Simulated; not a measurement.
# SrHfO3 (model cell, started as cubic perovskite with Hf in the octahedra): a soft mode frozen in, part 3 of 3

Which phase does SrHfO3 (model cell, started as cubic perovskite with Hf in the octahedra) fall into along its unstable mode, and how much energy does it gain?

DFT PBEsol, scalar-relativistic, plane waves, PAW; PAW set soft_1.

So far. Step 5 (Energy along the mode, all amplitudes (two of the runs …): The lowest of the steps tried is at 0.45 Å, 35.2 meV/atom below the parent; the bottom of the well need not coincide with a step. Step 7 (The new phase in its own primitive cell): The largest force component left is 0.10 meV/Å and the pressure is 0.000 GPa, within the tolerances set. The cell now holds 13.52 Å³/atom. The relaxed cell has a, b, c = 5.769, 8.100, 5.786 Å (conventional setting).

The structure was built from a prototype and need not be the compound's stable phase.

## 8. Modes of the new phase, k-mesh 6×6×6

A relaxed structure may still be a saddle point, so its zone-centre modes are computed. The response to a homogeneous field gives the Born charges and the dielectric tensor.

The input, input.yaml:

```yaml
crystal:
  lattice:
    - [-2.8842504546, 4.0498658935, 2.8930430454]
    - [2.8842504546, -4.0498658935, 2.8930430454]
    - [2.8842504546, 4.0498658935, -2.8930430454]
  atoms:
    - { symbol: Sr, position: [0.7396517962, 0.9896517962, 0.75] }
    - { symbol: Sr, position: [0.2603482038, 0.0103482038, 0.25] }
    - { symbol: Hf, position: [0.5, 0.5, 0.0] }
    - { symbol: Hf, position: [0.0, 0.5, 0.5] }
    - { symbol: O, position: [0.8308599861, 0.5808599861, 0.25] }
    - { symbol: O, position: [0.1691400139, 0.4191400139, 0.75] }
    - { symbol: O, position: [0.7057006066, 0.0, 0.2057006066] }
    - { symbol: O, position: [0.2942993934, 0.0, 0.7942993934] }
    - { symbol: O, position: [0.2942993934, 0.5, 0.2942993934] }
    - { symbol: O, position: [0.7057006066, 0.5, 0.7057006066] }
kpoints:
  mp_grid: { grid: [6, 6, 6] }
hamiltonian:
  xc: pbesol
  pseudopotentials: { kind: paw, paw: { folder: soft_1 }, xc_functional: pbe }
scf:
  occupations: { method: fixed }
output:
  eigenvalues: true
phonons:
  method: dfpt
  dielectric: true
  rigid_motions: translations
```

The run is started by

```console
$ dft run input.yaml --threads 4 --pin off --max-ram 16384MiB --backend cpu --events-out ev --progress --plain --runs-dir out
```

Numbers of over 12 decimals in the logs are rounded to 6 here.

The program printed:

```text
[...]
Crystal: 10 atoms, lattice volume = 135.173 Å³
Basis set: ecut = 420 eV, 2669 PW (Γ), exchange–correlation on 80×80×80 points (8 copies of the dense FFT grid, shifted against one another)
Bands: 65, of which v1, the nominal top of the filled ones, is band 54 counted from 1 (53 counted from 0)
Symmetry: 8 space group operations
k-points: 112 of 216 (irreducible under 1 space group operation, time reversal used)
[...]
SCF iter   1: F=—  HF=-41568.340815 eV  |F-HF|=—  |Δ(HF+E_count)|=         —  Δρ=9.14e-2  dr2=9.00e0  ethr=3.10e-3  ⟨swp⟩=5.1  Hψ=25124  notcnv=0  defer=833
[...]
SCF iter  14: F=-41565.986012 eV  HF=-41565.986012 eV  |F-HF|=4.37e-11  |Δ(HF+E_count)|=  2.91e-11  Δρ=1.21e-7  dr2=2.18e-11  ethr=1.00e-12  ⟨swp⟩=19.0  Hψ=56415  notcnv=0
SCF 1 converged in 14 iterations: F = -41565.986012 eV  dr2 = 2.18e-11
[...]
NSCF: frozen V_eff on 5 k-points
DFPT response loops at Γ: preconditioner auto → none (the input reference at scf.mixing.eps_inf says where Resta's filter doesn't serve); β = 0.50; Broyden in place of MSR1
SCF converged after 14 iterations
Free energy (F): -41565.986012 eV
[...]
Internal energy: -41565.986012 eV  (E = F + TS)
E sigma→0 (E₀):  -41565.986012 eV
Fermi energy:    10.329222 eV
[...]
--- Band table (eV; the first three rows and the last of 112) ---
  k-point 0: bands = [... 50 lower, 10.1432, 10.1691, 10.2731, 10.3292, 14.3311, 14.5991, 14.7106, 15.4491, ... 7 higher]
  k-point 1: bands = [... 50 lower, 9.9905, 10.1057, 10.1494, 10.1551, 14.6508, 14.9022, 14.9530, 15.8797, ... 7 higher]
  k-point 2: bands = [... 50 lower, 9.8219, 9.9117, 9.9723, 10.0796, 15.3808, 15.5472, 15.5754, 16.6711, ... 7 higher]
  k-point 111: bands = [... 50 lower, 9.5870, 10.0070, 10.0912, 10.3151, 14.7720, 16.0344, 16.3699, 16.9428, ... 7 higher]
--- Phonons (Γ-DFPT): 12 representative perturbations + reference, on 112 of 216 k-points (Σ response iterations 55) ---
  k mesh reduced under 1 symmetry operation, with k and −k counted as one. Each operation leaves every solved perturbation unchanged. A smaller set is not considered because the run solves the response to a homogeneous field
  ASR residual: 6.479e-5 → 0.000e0 eV/Å²; symmetrization residual: 1.454e-5 eV/Å²
  ASR residual per site (eV/Å²): 6.76e-6 6.76e-6 2.59e-5 2.59e-5 5.38e-5 5.38e-5 6.48e-5 6.48e-5 6.48e-5 6.48e-5
  Γ frequencies (cm⁻¹): 0.00 0.00 0.00 73.82 85.05 86.75 130.17 130.70 140.27 147.14 152.28 177.84 182.42 193.60 205.30 207.94 242.42 242.70 248.50 256.71 308.02 376.41 387.57 414.02 515.85 524.08 548.78 585.90 592.59 807.46
  ε∞ (high-frequency dielectric tensor):
        4.443706     0.000000     0.000000
        0.000000     4.455430     0.000000
        0.000000     0.000000     4.520835
  ε⁰ (static dielectric tensor: ions relaxed, cell fixed):
       50.424464    -0.000000     0.000000
       -0.000000    31.996095     0.000000
        0.000000     0.000000    25.029150
  ε⁰ − ε∞ (ionic part):
       45.980758    -0.000000     0.000000
       -0.000000    27.540665     0.000000
        0.000000     0.000000    20.508315
  softest optical mode at Γ: 73.82 cm⁻¹; the repairs (sum rule, projections) moved no ω² at Γ by more than (2.93 cm⁻¹)²
  Born effective charges Z* (e; rows j = field, columns β = displacement):
    site 0:
         2.50554    0.00000    0.00000
        -0.00000    2.41340   -0.00000
        -0.00000    0.00000    2.63242
    site 1:
         2.50554    0.00000    0.00000
         0.00000    2.41340   -0.00000
        -0.00000    0.00000    2.63242
    site 2:
         5.59032    0.00000    0.00000
         0.00000    5.74682    0.28489
        -0.00000   -0.52034    5.76161
    site 3:
         5.59032    0.00000    0.00000
         0.00000    5.74682   -0.28489
        -0.00000    0.52034    5.76161
    site 4:
        -1.74169    0.00000    0.00000
        -0.00000   -4.43763   -0.00000
        -0.00000    0.00000   -2.03728
    site 5:
        -1.74169    0.00000    0.00000
         0.00000   -4.43763   -0.00000
        -0.00000    0.00000   -2.03728
    site 6:
        -3.17709    0.00000   -1.31918
         0.00000   -1.86129   -0.00000
        -1.27055    0.00000   -3.17837
    site 7:
        -3.17709   -0.00000   -1.31918
         0.00000   -1.86129   -0.00000
        -1.27055   -0.00000   -3.17837
    site 8:
        -3.17709    0.00000    1.31918
         0.00000   -1.86129   -0.00000
         1.27055   -0.00000   -3.17837
    site 9:
        -3.17709   -0.00000    1.31918
         0.00000   -1.86129   -0.00000
         1.27055    0.00000   -3.17837
  Z* charge neutrality: 5.206e-5 e pre-enforcement
  k-mesh period / interband length: 34.6 Å / 1.61 Å = 21.52 at k = (0.0000, 0.0000, 0.0000), direct gap 4.002 eV — 14 or more, which is no proof of convergence
  optical modes at Γ without the LO–TO term, one row a degenerate level:
      ω (cm⁻¹)  modes    IR ((D/Å)²/amu)
         73.82      1             0.0000
[...]
optical modes at Γ + LO–TO along q̂ = [1.0000, 0.0000, 0.0000]:
      ω (cm⁻¹)  modes    IR ((D/Å)²/amu)
[...]
optical modes at Γ + LO–TO along q̂ = [0.0000, 1.0000, 0.0000]:
      ω (cm⁻¹)  modes    IR ((D/Å)²/amu)
[...]
optical modes at Γ + LO–TO along q̂ = [0.0000, 0.0000, 1.0000]:
      ω (cm⁻¹)  modes    IR ((D/Å)²/amu)
[...]
256.71      1             0.0000
        291.40      1             0.4922
        376.41      1             0.0000
        387.57      1             0.0000
        414.02      1             0.0000
        422.74      1            12.2536
        515.85      1            31.1844
        524.08      1            36.3280
        585.90      1             0.0000
        592.59      1             0.0000
        709.81      1            78.9423
        807.46      1             0.0000
```

The job ended after 14 min (4 threads of Arm Neoverse V1, shared host; peak memory 3.8 GiB; 54 min of CPU time).

Numbers from this step:

* sum-rule residual before enforcement: 6.48e-5 eV/Å²
* miss of the charge sum rule: 5.21e-5 e
* point group: mmm
* highest optical mode at the zone centre (no LO-TO term): 807.5 cm⁻¹
* lowest optical zone-centre mode: 73.82 cm⁻¹
* mean high-frequency dielectric constant: 4.473
* largest Born charge (third of the trace): 5.700 e
* mean static dielectric constant: 35.82
* top of the zone-centre spectrum with the field: 807.5 cm⁻¹

Without the LO-TO term. Patterns of degenerate modes are one choice out of their space. The modes at Γ (shares of kinetic energy by element, %):

| mode | frequency (cm⁻¹) | symmetry | Sr % | Hf % | O % |
| --- | --- | --- | --- | --- | --- |
| 1 | 0.0 | acoustic | 28 | 57 | 15 |
| 2 | 0.0 | acoustic | 28 | 57 | 15 |
| 3 | 0.0 | acoustic | 28 | 57 | 15 |
| 4 | 73.8 | B2g | 46 | 0 | 54 |
| 5 | 85.0 | B1g | 0 | 0 | 100 |
| 6 | 86.8 | B3u | 55 | 8 | 38 |
| 7 | 130.2 | B3g | 99 | 0 | 1 |
| 8 | 130.7 | B2u | 71 | 20 | 9 |
| 9 | 140.3 | B2g | 53 | 0 | 47 |
| 10 | 147.1 | Ag | 96 | 0 | 4 |
| 11 | 152.3 | B1u | 68 | 30 | 2 |
| 12 | 177.8 | B2u | 0 | 56 | 44 |
| 13 | 182.4 | B3u | 17 | 21 | 62 |
| 14 | 193.6 | B1u | 3 | 69 | 28 |
| 15 | 205.3 | Au | 0 | 64 | 36 |
| 16 | 207.9 | B3u | 0 | 14 | 86 |
| 17 | 242.4 | B1u | 0 | 36 | 64 |
| 18 | 242.7 | Au | 0 | 36 | 64 |
| 19 | 248.5 | B2u | 1 | 67 | 32 |
| 20 | 256.7 | Ag | 4 | 0 | 96 |
| 21 | 308.0 | B1u | 1 | 7 | 92 |
| 22 | 376.4 | B2g | 1 | 0 | 99 |
| 23 | 387.6 | B3g | 1 | 0 | 99 |
| 24 | 414.0 | Ag | 0 | 0 | 100 |
| 25 | 515.9 | B2u | 0 | 1 | 99 |
| 26 | 524.1 | B3u | 0 | 1 | 99 |
| 27 | 548.8 | B1u | 0 | 1 | 99 |
| 28 | 585.9 | B3g | 0 | 0 | 100 |
| 29 | 592.6 | B1g | 0 | 0 | 100 |
| 30 | 807.5 | B3g | 0 | 0 | 100 |

Displacements in mode 4 (73.8 cm⁻¹), the largest set to 1:
```
Sr1 -0.47  0.00  0.00
Sr2  0.47  0.00  0.00
Hf3  0.00  0.00  0.00
Hf4  0.00  0.00  0.00
O5   1.00  0.00  0.00
O6  -1.00  0.00  0.00
O7   0.00 -0.47  0.00
O8   0.00  0.47  0.00
O9   0.00 -0.47  0.00
O10  0.00  0.47  0.00
```

Displacements in mode 30 (807.5 cm⁻¹), the largest set to 1:
```
Sr1  0.00  0.00  0.00
Sr2  0.00  0.00  0.00
Hf3  0.00  0.00  0.00
Hf4  0.00  0.00  0.00
O5   0.00  1.00  0.00
O6   0.00 -1.00  0.00
O7   0.79  0.00  0.76
O8  -0.79  0.00 -0.76
O9   0.79  0.00 -0.76
O10 -0.79  0.00  0.76
```

Optical modes at the zone centre, without and with the macroscopic field of the longitudinal modes; each column is sorted by frequency, so a row need not hold one and the same mode. Modes with and without the field, by row:

| rank among optical modes | no field (cm⁻¹) | q along (1, 0, 0) (cm⁻¹) | q along (0, 1, 0) (cm⁻¹) | q along (0, 0, 1) (cm⁻¹) |
| --- | --- | --- | --- | --- |
| 1 | 73.8 | 73.8 | 73.8 | 73.8 |
| 2 | 85 | 85 | 85 | 85 |
| 3 | 86.8 | 122.3 | 86.8 | 86.8 |
| 4 | 130.2 | 130.2 | 130.2 | 130.2 |
| 5 | 130.7 | 130.7 | 137.2 | 130.7 |
| 6 | 140.3 | 140.3 | 140.3 | 140.3 |
| 7 | 147.1 | 147.1 | 147.1 | 147.1 |
| 8 | 152.3 | 152.3 | 152.3 | 152.9 |
| 9 | 177.8 | 177.8 | 182.4 | 177.8 |
| 10 | 182.4 | 186.8 | 193.6 | 182.4 |
| 11 | 193.6 | 193.6 | 205.3 | 205.3 |
| 12 | 205.3 | 205.3 | 207.9 | 207.9 |
| 13 | 207.9 | 242.4 | 219.2 | 212.7 |
| 14 | 242.4 | 242.7 | 242.4 | 242.7 |
| 15 | 242.7 | 248.5 | 242.7 | 248.5 |
| 16 | 248.5 | 256.7 | 256.7 | 256.7 |
| 17 | 256.7 | 308 | 308 | 291.4 |
| 18 | 308 | 363 | 376.4 | 376.4 |
| 19 | 376.4 | 376.4 | 385.5 | 387.6 |
| 20 | 387.6 | 387.6 | 387.6 | 414 |
| 21 | 414 | 414 | 414 | 422.7 |
| 22 | 515.9 | 515.9 | 524.1 | 515.9 |
| 23 | 524.1 | 548.8 | 548.8 | 524.1 |
| 24 | 548.8 | 585.9 | 585.9 | 585.9 |
| 25 | 585.9 | 592.6 | 592.6 | 592.6 |
| 26 | 592.6 | 700.7 | 688.6 | 709.8 |
| 27 | 807.5 | 807.5 | 807.5 | 807.5 |

Born charge (rows field, columns displacement) (e), principal values of the symmetric part by kind of site:

| atom | atoms with these values | low | middle | high | mean |
| --- | --- | --- | --- | --- | --- |
| Sr1 | 2 | 2.41 | 2.51 | 2.63 | 2.52 |
| Hf3 | 2 | 5.59 | 5.64 | 5.87 | 5.70 |
| O5 | 2 | -4.44 | -2.04 | -1.74 | -2.74 |
| O7 | 4 | -4.47 | -1.88 | -1.86 | -2.74 |

In full for O7:

```
-3.18  0.00 -1.32
 0.00 -1.86  0.00
-1.27  0.00 -3.18
```

High-frequency dielectric tensor:

```
4.44 0.00 0.00
0.00 4.46 0.00
0.00 0.00 4.52
```

Static dielectric tensor (ions relaxed, fixed cell):

```
50.42  0.00  0.00
 0.00 32.00  0.00
 0.00  0.00 25.03
```

Transverse modes. Lines of the infrared spectrum (strongest = 100):

| position (cm⁻¹) | relative intensity |
| --- | --- |
| 74 | 0.0 |
| 85 | 0.0 |
| 87 | 39 |
| 130 | 0.0 |
| 131 | 16 |
| 140 | 0.0 |
| 147 | 0.0 |
| 152 | 1.4 |
| 178 | 82 |
| 182 | 17 |
| 194 | 59 |
| 205 | 0.0 |
| 208 | 88 |
| 242 | 80 |
| 243 | 0.0 |
| 248 | 60 |
| 257 | 0.0 |
| 308 | 31 |
| 376 | 0.0 |
| 388 | 0.0 |
| 414 | 0.0 |
| 516 | 86 |
| 524 | 100 |
| 549 | 82 |
| 586 | 0.0 |
| 593 | 0.0 |
| 808 | 0.0 |

Before it was imposed, the acoustic sum rule was missed by 6.5e-5 eV/Å² and the charge sum rule by 5.2e-5 e. Small misses are needed for a sound result but don't prove that mesh and cutoff are converged. The lowest optical mode is real, 73.8 cm⁻¹.

## 9. Outcome

```
unstable mode of the parent                                                      : q = (-0.5, -0.5, -0.5), 176i cm⁻¹
depth at the lowest point sampled                                                : 35.2 meV/atom
largest atomic shift at that point                                               : 0.45 Å
space group reached (within 0.01 Å)                                              : Imma
energy gained over the parent (first relaxation, on the mesh of the frozen mode) : 42.5 meV/atom
volume per atom, phase reached                                                   : 13.5 Å³
gap on the k-mesh, phase reached                                                 : 4.00 eV
lowest optical zone-centre mode, phase reached                                   : 73.8 cm⁻¹
highest optical mode at the zone centre (no LO-TO term), phase reached           : 807 cm⁻¹
```

What this shows: Along this mode the structure falls into Imma, 42.5 meV/atom below the parent. At the parent's cell the well is 35.16 meV/atom deep on the steps tried, with its lowest point at a shift of 0.45 Å. Relaxing atoms and cell changes the gain by +7.32 meV/atom against the lowest step (energies at zero smearing). The new phase has no imaginary mode at the zone centre of its cell; other wavevectors were not checked. Of the 4 patterns followed to their end from this parent, this one reaches the lowest energy. Each path keeps the symmetry of its pattern, so a lower phase may lie along a pattern not tried. Spin-orbit coupling is left out, which can matter for the heavy elements here. The PAW files were made for PBE and serve the other functionals too. The starting cell was built on a prototype and not taken from a measurement, so the phase need not exist.

[Logs are printed without paths, hosts, clocks, repeated set-up lines and the standing remarks that a program may print on its own settings, such as how far it seeks lower states.]

[Hosts, paths, dates, database ids (printed as entryN), source tags and the programs' standing remarks are cut or masked in the printed files.]
